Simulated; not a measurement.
Consider 1 ML Fe on Re(0001), fcc site, 3 substrate layers, relaxed.

The cell holds 8 atoms: 6 Re and 2 Fe. Cell: a = 2.761 Å, b = 5.522 Å, c = 20.563 Å, α = 90.0°, β = 90.0°, γ = 120.0°. Relaxed from a cell built as: pseudomorphic film on a typed substrate lattice, hard-sphere layer spacings, unrelaxed, 14 A of vacuum. Vacuum lies along c.

```xyz
8
Lattice="2.7608 0.0000 0.0000 -2.7608 4.7818 0.0000 0.0000 0.0000 20.5632" Properties=species:S:1:pos:R:3
Re    0.0000    0.0000    7.1522
Re   -1.3804    2.3909    7.1522
Re    1.3804    0.7970    9.2025
Re    0.0000    3.1879    9.2025
Re    0.0000    0.0000   11.5354
Re   -1.3804    2.3909   11.5354
Fe    0.0000    1.5939   13.3603
Fe   -1.3804    3.9849   13.3603
```

Level of theory: LDA; plane-wave spin-polarised DFT, collinear, PAW, self-consistent single point; PAW set soft_1. Settings: cutoff 420 eV, 14×7×1 k-mesh, Fermi-Dirac occupations, smearing width 0.1 eV, search for lower states off, initial order antiferro q=(0,1/2,0) +-, supercell matrix ([1, 0, 0], [0, 2, 0], [0, 0, 1]), start orbitals atoms, PAW set soft 1, starting moments 0 0 0 0 0 0 2.8 -2.8 μB. Functional: LDA. The program's own search for lower states was off in the run that this rests on.

Q: Predict the site moment.

Opposed moments of equal size cancel, so the cell has no net moment. Symmetry leaves 4 kinds of site among the 8 atoms, and equivalent atoms carry values of equal size. Of the site moment by atom, the largest in size is 1.48 μB, on Fe7.

Site moment by atom:

| atom | site moment (μB) |
| --- | --- |
| Re1 | -0.01 |
| Re2 | 0.01 |
| Re3 | -0.01 |
| Re4 | 0.01 |
| Re5 | -0.01 |
| Re6 | 0.01 |
| Fe7 | 1.48 |
| Fe8 | -1.48 |

[Logs and program files are shortened in this print: banners, set-up blocks, solver, clock and traceback lines can be left out without a mark of their own.]

Run time: 66 s on 4 threads of Arm Neoverse V1, shared host (SCF, LDA, spin-polarised, FeRe3, 8 atoms, k-mesh 14×7×1, cutoff 420 eV).

[Logs are printed without paths, hosts, clocks, repeated set-up lines and the standing remarks that a program may print on its own settings, such as how far it seeks lower states.]

[Hosts, paths, dates, database ids (printed as entryN), source tags and the programs' standing remarks are cut or masked in the printed files.]

[Where a cell is said to come from a database of computed structures, the database is the Materials Project.]
